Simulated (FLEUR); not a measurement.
# Collinear magnetic orders of CrCuO2 with FLEUR

Aim: find out whether CrCuO2 carries moments, and which collinear order costs least.

Main program and level: FLEUR MaX-R8.1; PBE with U = 3.5 eV on Cr d and U = 6 eV on Cu d; all-electron FLAPW, Dirac cores, scalar-relativistic bands.

Most raw output is cut from this account.

### 1. The starting structure

Symmetry: R-3m, No. 166, trigonal system. The conventional cell has a = 2.973 Å, b = 2.973 Å, c = 17.100 Å, α = 90.00°, β = 90.00°, γ = 120.00°. Nearest to Cr lie 6 O at 1.99 Å. Cu has 2 O at 1.85 Å nearest. Nearest to O lie 1 Cu at 1.85 Å and 3 Cr at 1.99 Å. Farther neighbours and most contacts between anions are not listed.

As a file:

```xyz
4
Lattice="1.4867 0.8583 5.7000 -1.4867 0.8583 5.7000 0.0000 -1.7167 5.7000" Properties=species:S:1:pos:R:3 pbc="T T T"
Cr    0.0000    0.0000    8.5500
Cu    0.0000    0.0000    0.0000
O     0.0000    0.0000    1.8454
O     0.0000    0.0000   15.2546
```

### 2. Start 1: ferro ++

The parallel start is the test of whether parallel moments hold. A Hubbard U acts on the open shell, since semilocal functionals spread its electrons too much.

inpgen writes inp.xml from crystal.txt; cutoffs, mixing, functional, smearing and local orbitals are then set in the file. The k list default-1 (kpts.xml, not shown) is a Γ-centred 10×10×10 mesh; where the ranks do not divide the number of points, some are split in two of half the weight. The seed on Cu dies away in this run, so the pattern is judged on the other seeded atoms.

File inp.xml:

```
<?xml version="1.0" encoding="UTF-8" standalone="no"?>
<fleurInput fleurInputVersion="0.39">
   <comment>
      CrCuO2
   </comment>
   <calculationSetup>
      <cutoffs Kmax="4.4" Gmax="13.2" GmaxXC="13.2" numbands="0"/>
      <scfLoop itmax="120" minDistance="0.0001" maxIterBroyd="15" imix="Anderson" alpha="0.05" precondParam="0.0" spinf="2.0" sdNocoIR="T"/>
      <coreElectrons ctail="T" frcor="F" kcrel="0" coretail_lmax="0"/>
      <xcFunctional name="pbe" relativisticCorrections="F"/>
      <magnetism jspins="2"/>
      <soc l_soc="F" theta="0.0" phi="0.0" spav="F"/>
      <expertModes spex="0" secvar="F"/>
      <geometryOptimization l_f="F" forcealpha="1.0" forcemix="BFGS" epsdisp="0.00001" epsforce="0.00001"/>
      <ldaU l_linMix="F" mixParam="0.05" spinf="1.0"/>
   </calculationSetup>
   <cell>
      <bzIntegration valenceElectrons="37.0" mode="hist" fermiSmearingEnergy="0.00183747">
         <kPointListSelection listName="default-1"/>
         <xi:include xmlns:xi="http://www.w3.org/2001/XInclude" href="kpts.xml"> </xi:include>
      </bzIntegration>
      <xi:include xmlns:xi="http://www.w3.org/2001/XInclude" href="sym.xml"> </xi:include>
      <bulkLattice scale="1.0">
         <bravaisMatrix>
            <row-1>    2.8094558294428196     1.6220400793972072    10.7714389102200006</row-1>
            <row-2>   -2.8094558294428196     1.6220400793972072    10.7714389102200006</row-2>
            <row-3>    0.0000000000000000    -3.2440801587944144    10.7714389102200006</row-3>
         </bravaisMatrix>
      </bulkLattice>
   </cell>
   <atomSpecies>
      <species name="Chromium (3.000" element="Cr" atomicNumber="24">
         <mtSphere radius="2.44" gridPoints="807" logIncrement="0.015"/>
         <atomicCutoffs lmax="10" lnonsphr="8"/>
         <electronConfig flipSpins="F">
            <coreConfig>(1s1/2) (2s1/2) (2p1/2) (2p3/2)</coreConfig>
            <valenceConfig>(3s1/2) (3p1/2) (3p3/2) (4s1/2) (3d3/2) (3d5/2)</valenceConfig>
            <stateOccupation state="(4s1/2)" spinUp="0.5" spinDown="0.5"/>
            <stateOccupation state="(3d3/2)" spinUp="1.0" spinDown="1.0"/>
            <stateOccupation state="(3d5/2)" spinUp="3.0" spinDown="0.0"/>
         </electronConfig>
         <energyParameters s="4" p="4" d="3" f="4"/>
         <ldaU l="2" U="3.5" J="0.0" l_amf="F"/>
         <lo type="SCLO" l="0" n="3" eDeriv="0"/>
         <lo type="SCLO" l="1" n="3" eDeriv="0"/>
      </species>
      <species name="Copper (Cu1.001" element="Cu" atomicNumber="29">
         <mtSphere radius="2.17" gridPoints="717" logIncrement="0.017"/>
         <atomicCutoffs lmax="8" lnonsphr="6"/>
         <electronConfig flipSpins="F">
            <coreConfig>(1s1/2) (2s1/2) (2p1/2) (2p3/2) (3s1/2) (3p1/2) (3p3/2)</coreConfig>
            <valenceConfig>(4s1/2) (3d3/2) (3d5/2)</valenceConfig>
            <stateOccupation state="(4s1/2)" spinUp="1.0" spinDown="0.0"/>
         </electronConfig>
         <energyParameters s="4" p="4" d="3" f="4"/>
         <ldaU l="2" U="6.0" J="0.0" l_amf="F"/>
      </species>
      <species name="Oxygen (O)" element="O" atomicNumber="8">
         <mtSphere radius="1.23" gridPoints="407" logIncrement="0.026"/>
         <atomicCutoffs lmax="6" lnonsphr="4"/>
         <electronConfig flipSpins="F">
            <coreConfig>(1s1/2)</coreConfig>
            <valenceConfig>(2s1/2) (2p1/2) (2p3/2)</valenceConfig>
            <stateOccupation state="(2p1/2)" spinUp="0.666667" spinDown="0.666667"/>
            <stateOccupation state="(2p3/2)" spinUp="1.333333" spinDown="1.333333"/>
         </electronConfig>
         <energyParameters s="2" p="2" d="3" f="4"/>
      </species>
   </atomSpecies>
   <atomGroups>
      <atomGroup species="Chromium (3.000">
         <relPos label="                   1">1.000/2.000 1.000/2.000 1.000/2.000</relPos>
         <force calculate="T" relaxXYZ="TTT"/>
      </atomGroup>
      <atomGroup species="Copper (Cu1.001">
         <relPos label="                   2">.0000000000 .0000000000 .0000000000</relPos>
         <force calculate="T" relaxXYZ="TTT"/>
      </atomGroup>
      <atomGroup species="Oxygen (O)">
         <relPos label="                   3">.1079200000 .1079200000 .1079200000</relPos>
         <relPos label="                   4">-.1079200000 -.1079200000 -.1079200000</relPos>
         <force calculate="T" relaxXYZ="TTT"/>
      </atomGroup>
   </atomGroups>
   <output dos="F" band="F" slice="F">
      <bandDOS minEnergy="-.5*Htr" maxEnergy="0.5*Htr" sigma="0.015" storeEVData="T"/>
      <plotting iplot="0" polar="F">
         <plot TwoD="T" vec1="  1.0  0.0  0.0" vec2="  0.0  1.0  0.0" vec3="  0.0  0.0  1.0" zero="  0.0  0.0  0.0" file="plot"/>
      </plotting>
      <moessbauerParams electricFieldGradient="F" isomerShift="F" coreHyperfine="F" valenceHyperfine="F"/>
   </output>
</fleurInput>
```

File crystal.txt:

```
CrCuO2
&input film=F cartesian=F /
1.48670000000  0.85834664520  5.70000000000
-1.48670000000  0.85834664520  5.70000000000
0.00000000000  -1.71669329040  5.70000000000
1.8897261246
1.0 1.0 1.0

4
24 0.50000000000  0.50000000000  0.50000000000 : 3.000
29 0.00000000000  0.00000000000  0.00000000000 : 1.001
8 0.10792000000  0.10792000000  0.10792000000
8 0.89208000000  0.89208000000  0.89208000000

&kpt div1=10 div2=10 div3=10 gamma=T /
```

Launch:

```sh
> OMP_NUM_THREADS=1 inpgen -f crystal.txt > inpgen.log  # inp.xml is then edited as shown
> OMP_NUM_THREADS=1 mpirun -n 4 fleur_MPI > fleur.log
```

The job ended after 89 s (4 MPI ranks of Intel Xeon 6975P-C (Granite Rapids), shared host; peak memory 0.38 GiB; 5.9 min of CPU time).

Spin moment in the muffin-tin sphere by atom:

| atom | spin moment in the muffin-tin sphere (μB) |
| --- | --- |
| Cr1 | 2.93 |
| Cu2 | 0.01 |
| O3 | -0.02 |
| O4 | -0.02 |

Read from the output:

```yaml
free_energy: -77723.3226 eV
program_s_band_gap_on_this_mesh_in_a_metal_only_a_level_spacing: 2.033 eV
magnetization: 3 μB
final_state: ferromagnetic
```

After 26 cycles the largest moment stands at 2.93 μB.

### 3. Order 2, typed as antiferro q=(0,1/2,1/2) +-+-

An opposed order shows whether neighbours prefer unlike signs.

This order needs a doubled cell of 8 atoms. The mesh is halved along the doubled vector, so that both cells sample the same points. The k list default-1 (kpts.xml, not shown) is a Γ-centred 10×5×10 mesh. The seed on Cu dies away in this run, so the pattern is judged on the other seeded atoms.

inp.xml, as its differences from that of step 2:

```diff
@@ -17,3 +17,3 @@
    <cell>
-      <bzIntegration valenceElectrons="37.0" mode="hist" fermiSmearingEnergy="0.00183747">
+      <bzIntegration valenceElectrons="74.0" mode="hist" fermiSmearingEnergy="0.00183747">
          <kPointListSelection listName="default-1"/>
@@ -25,4 +25,4 @@
             <row-1>    2.8094558294428196     1.6220400793972072    10.7714389102200006</row-1>
-            <row-2>   -2.8094558294428196     1.6220400793972072    10.7714389102200006</row-2>
-            <row-3>    0.0000000000000000    -3.2440801587944144    10.7714389102200006</row-3>
+            <row-2>   -5.6189116588856391     3.2440801587944144    21.5428778204400011</row-2>
+            <row-3>   -2.8094558294428196    -1.6220400793972072    21.5428778204400011</row-3>
          </bravaisMatrix>
@@ -46,2 +46,17 @@
       </species>
+      <species name="Chromium (-3.000" element="Cr" atomicNumber="24">
+         <mtSphere radius="2.44" gridPoints="807" logIncrement="0.015"/>
+         <atomicCutoffs lmax="10" lnonsphr="8"/>
+         <electronConfig flipSpins="F">
+            <coreConfig>(1s1/2) (2s1/2) (2p1/2) (2p3/2)</coreConfig>
+            <valenceConfig>(3s1/2) (3p1/2) (3p3/2) (4s1/2) (3d3/2) (3d5/2)</valenceConfig>
+            <stateOccupation state="(4s1/2)" spinUp="0.5" spinDown="0.5"/>
+            <stateOccupation state="(3d3/2)" spinUp="1.0" spinDown="1.0"/>
+            <stateOccupation state="(3d5/2)" spinUp="0.0" spinDown="3.0"/>
+         </electronConfig>
+         <energyParameters s="4" p="4" d="3" f="4"/>
+         <ldaU l="2" U="3.5" J="0.0" l_amf="F"/>
+         <lo type="SCLO" l="0" n="3" eDeriv="0"/>
+         <lo type="SCLO" l="1" n="3" eDeriv="0"/>
+      </species>
       <species name="Copper (Cu1.001" element="Cu" atomicNumber="29">
@@ -53,2 +68,13 @@
             <stateOccupation state="(4s1/2)" spinUp="1.0" spinDown="0.0"/>
+         </electronConfig>
+         <energyParameters s="4" p="4" d="3" f="4"/>
+         <ldaU l="2" U="6.0" J="0.0" l_amf="F"/>
+      </species>
+      <species name="Copper (Cu-1.001" element="Cu" atomicNumber="29">
+         <mtSphere radius="2.17" gridPoints="717" logIncrement="0.017"/>
+         <atomicCutoffs lmax="8" lnonsphr="6"/>
+         <electronConfig flipSpins="F">
+            <coreConfig>(1s1/2) (2s1/2) (2p1/2) (2p3/2) (3s1/2) (3p1/2) (3p3/2)</coreConfig>
+            <valenceConfig>(4s1/2) (3d3/2) (3d5/2)</valenceConfig>
+            <stateOccupation state="(4s1/2)" spinUp="0.0" spinDown="1.0"/>
          </electronConfig>
@@ -71,3 +97,7 @@
       <atomGroup species="Chromium (3.000">
-         <relPos label="                   1">1.000/2.000 1.000/2.000 1.000/2.000</relPos>
+         <relPos label="                   1">1.000/2.000 .0000000000 1.000/2.000</relPos>
+         <force calculate="T" relaxXYZ="TTT"/>
+      </atomGroup>
+      <atomGroup species="Chromium (-3.000">
+         <relPos label="                   2">1.000/2.000 1.000/2.000 1.000/2.000</relPos>
          <force calculate="T" relaxXYZ="TTT"/>
@@ -75,3 +105,7 @@
       <atomGroup species="Copper (Cu1.001">
-         <relPos label="                   2">.0000000000 .0000000000 .0000000000</relPos>
+         <relPos label="                   3">.0000000000 .0000000000 .0000000000</relPos>
+         <force calculate="T" relaxXYZ="TTT"/>
+      </atomGroup>
+      <atomGroup species="Copper (Cu-1.001">
+         <relPos label="                   4">.0000000000 1.000/2.000 .0000000000</relPos>
          <force calculate="T" relaxXYZ="TTT"/>
@@ -79,4 +113,9 @@
       <atomGroup species="Oxygen (O)">
-         <relPos label="                   3">.1079200000 .1079200000 .1079200000</relPos>
-         <relPos label="                   4">-.1079200000 -.1079200000 -.1079200000</relPos>
+         <relPos label="                   5">.1079200000 .0000000000 .1079200000</relPos>
+         <relPos label="                   7">-.1079200000 .0000000000 -.1079200000</relPos>
+         <force calculate="T" relaxXYZ="TTT"/>
+      </atomGroup>
+      <atomGroup species="Oxygen (O)">
+         <relPos label="                   6">.1079200000 1.000/2.000 .1079200000</relPos>
+         <relPos label="                   8">-.1079200000 1.000/2.000 -.1079200000</relPos>
          <force calculate="T" relaxXYZ="TTT"/>
```

File crystal.txt:

```
CrCuO2
&input film=F cartesian=F /
1.48670000000  0.85834664520  5.70000000000
-2.97340000000  1.71669329040  11.40000000000
-1.48670000000  -0.85834664520  11.40000000000
1.8897261246
1.0 1.0 1.0

8
24 0.50000000000  0.00000000000  0.50000000000 : 3.000
24 0.50000000000  0.50000000000  0.50000000000 : -3.000
29 0.00000000000  0.00000000000  0.00000000000 : 1.001
29 0.00000000000  0.50000000000  0.00000000000 : -1.001
8 0.10792000000  0.00000000000  0.10792000000
8 0.10792000000  0.50000000000  0.10792000000
8 0.89208000000  0.00000000000  0.89208000000
8 0.89208000000  0.50000000000  0.89208000000

&kpt div1=10 div2=5 div3=10 gamma=T /
```

Elapsed: 22 min, on 4 MPI ranks; peak memory 1.1 GiB; 86 min of CPU time.

Spin moment in the muffin-tin sphere by atom:

| atom | spin moment in the muffin-tin sphere (μB) |
| --- | --- |
| Cr1 | 2.89 |
| Cr2 | -2.89 |
| Cu3 | 0.01 |
| Cu4 | -0.01 |
| O5 | 0.01 |
| O6 | -0.01 |
| O7 | 0.01 |
| O8 | -0.01 |

Numbers from this step:

```yaml
free_energy: -155446.6523 eV
program_s_band_gap_on_this_mesh_in_a_metal_only_a_level_spacing: 2.348 eV
magnetization: 0 μB
final_state: antiferromagnetic
```

It lies 1.80 meV a seeded atom under the first start, and its largest moment is 2.89 μB against 2.93 μB.

### 4. Order 3, typed as antiferro q=(0,0,1/2) +-+-

Reversing part of the moments tests the sign of the couplings between them.

The cell is doubled to 8 atoms to hold this order. The mesh is halved along the doubled vector, so that both cells sample the same points. The k list default-1 (kpts.xml, not shown) is a Γ-centred 10×10×5 mesh. The seed on Cu dies away in this run, so the pattern is judged on the other seeded atoms.

inp.xml, as its differences from that of step 3:

```diff
@@ -25,4 +25,4 @@
             <row-1>    2.8094558294428196     1.6220400793972072    10.7714389102200006</row-1>
-            <row-2>   -5.6189116588856391     3.2440801587944144    21.5428778204400011</row-2>
-            <row-3>   -2.8094558294428196    -1.6220400793972072    21.5428778204400011</row-3>
+            <row-2>   -2.8094558294428196     1.6220400793972072    10.7714389102200006</row-2>
+            <row-3>    0.0000000000000000    -6.4881603175888287    21.5428778204400011</row-3>
          </bravaisMatrix>
@@ -97,3 +97,3 @@
       <atomGroup species="Chromium (3.000">
-         <relPos label="                   1">1.000/2.000 .0000000000 1.000/2.000</relPos>
+         <relPos label="                   1">1.000/2.000 1.000/2.000 1.000/4.000</relPos>
          <force calculate="T" relaxXYZ="TTT"/>
@@ -101,3 +101,3 @@
       <atomGroup species="Chromium (-3.000">
-         <relPos label="                   2">1.000/2.000 1.000/2.000 1.000/2.000</relPos>
+         <relPos label="                   2">1.000/2.000 1.000/2.000 -1.000/4.000</relPos>
          <force calculate="T" relaxXYZ="TTT"/>
@@ -109,3 +109,3 @@
       <atomGroup species="Copper (Cu-1.001">
-         <relPos label="                   4">.0000000000 1.000/2.000 .0000000000</relPos>
+         <relPos label="                   4">.0000000000 .0000000000 1.000/2.000</relPos>
          <force calculate="T" relaxXYZ="TTT"/>
@@ -113,4 +113,3 @@
       <atomGroup species="Oxygen (O)">
-         <relPos label="                   5">.1079200000 .0000000000 .1079200000</relPos>
-         <relPos label="                   7">-.1079200000 .0000000000 -.1079200000</relPos>
+         <relPos label="                   5">.1079200000 .1079200000 .0539600000</relPos>
          <force calculate="T" relaxXYZ="TTT"/>
@@ -118,4 +117,11 @@
       <atomGroup species="Oxygen (O)">
-         <relPos label="                   6">.1079200000 1.000/2.000 .1079200000</relPos>
-         <relPos label="                   8">-.1079200000 1.000/2.000 -.1079200000</relPos>
+         <relPos label="                   6">.1079200000 .1079200000 -.4460400000</relPos>
+         <force calculate="T" relaxXYZ="TTT"/>
+      </atomGroup>
+      <atomGroup species="Oxygen (O)">
+         <relPos label="                   7">-.1079200000 -.1079200000 .4460400000</relPos>
+         <force calculate="T" relaxXYZ="TTT"/>
+      </atomGroup>
+      <atomGroup species="Oxygen (O)">
+         <relPos label="                   8">-.1079200000 -.1079200000 -.0539600000</relPos>
          <force calculate="T" relaxXYZ="TTT"/>
```

File crystal.txt:

```
CrCuO2
&input film=F cartesian=F /
1.48670000000  0.85834664520  5.70000000000
-1.48670000000  0.85834664520  5.70000000000
0.00000000000  -3.43338658080  11.40000000000
1.8897261246
1.0 1.0 1.0

8
24 0.50000000000  0.50000000000  0.25000000000 : 3.000
24 0.50000000000  0.50000000000  0.75000000000 : -3.000
29 0.00000000000  0.00000000000  0.00000000000 : 1.001
29 0.00000000000  0.00000000000  0.50000000000 : -1.001
8 0.10792000000  0.10792000000  0.05396000000
8 0.10792000000  0.10792000000  0.55396000000
8 0.89208000000  0.89208000000  0.44604000000
8 0.89208000000  0.89208000000  0.94604000000

&kpt div1=10 div2=10 div3=5 gamma=T /
```

Wall time 16 min (4 MPI ranks); peak memory 1.2 GiB; 66 min of CPU time.

Spin moment in the muffin-tin sphere by atom:

| atom | spin moment in the muffin-tin sphere (μB) |
| --- | --- |
| Cr1 | 2.89 |
| Cr2 | -2.89 |
| Cu3 | 0.00 |
| Cu4 | 0.00 |
| O5 | -0.01 |
| O6 | 0.01 |
| O7 | -0.01 |
| O8 | 0.01 |

This step gave:

```
free energy                                                       : -155446.6516 eV
program's band gap on this mesh (in a metal only a level spacing) : 2.305 eV
magnetization                                                     : 0 μB
final state                                                       : antiferromagnetic
```

It lies 1.63 meV a seeded atom under the first start, and its largest moment is 2.89 μB against 2.93 μB.

(Part 1 of 3 ends here.)

[Logs and program files are shortened in this print: banners, set-up blocks, solver, clock and traceback lines can be left out without a mark of their own.]

[Logs are printed without paths, hosts, clocks, repeated set-up lines and the standing remarks that a program may print on its own settings, such as how far it seeks lower states.]

[Hosts, paths, dates, database ids (printed as entryN), source tags and the programs' standing remarks are cut or masked in the printed files.]

[Where a cell is said to come from a database of computed structures, the database is the Materials Project.]
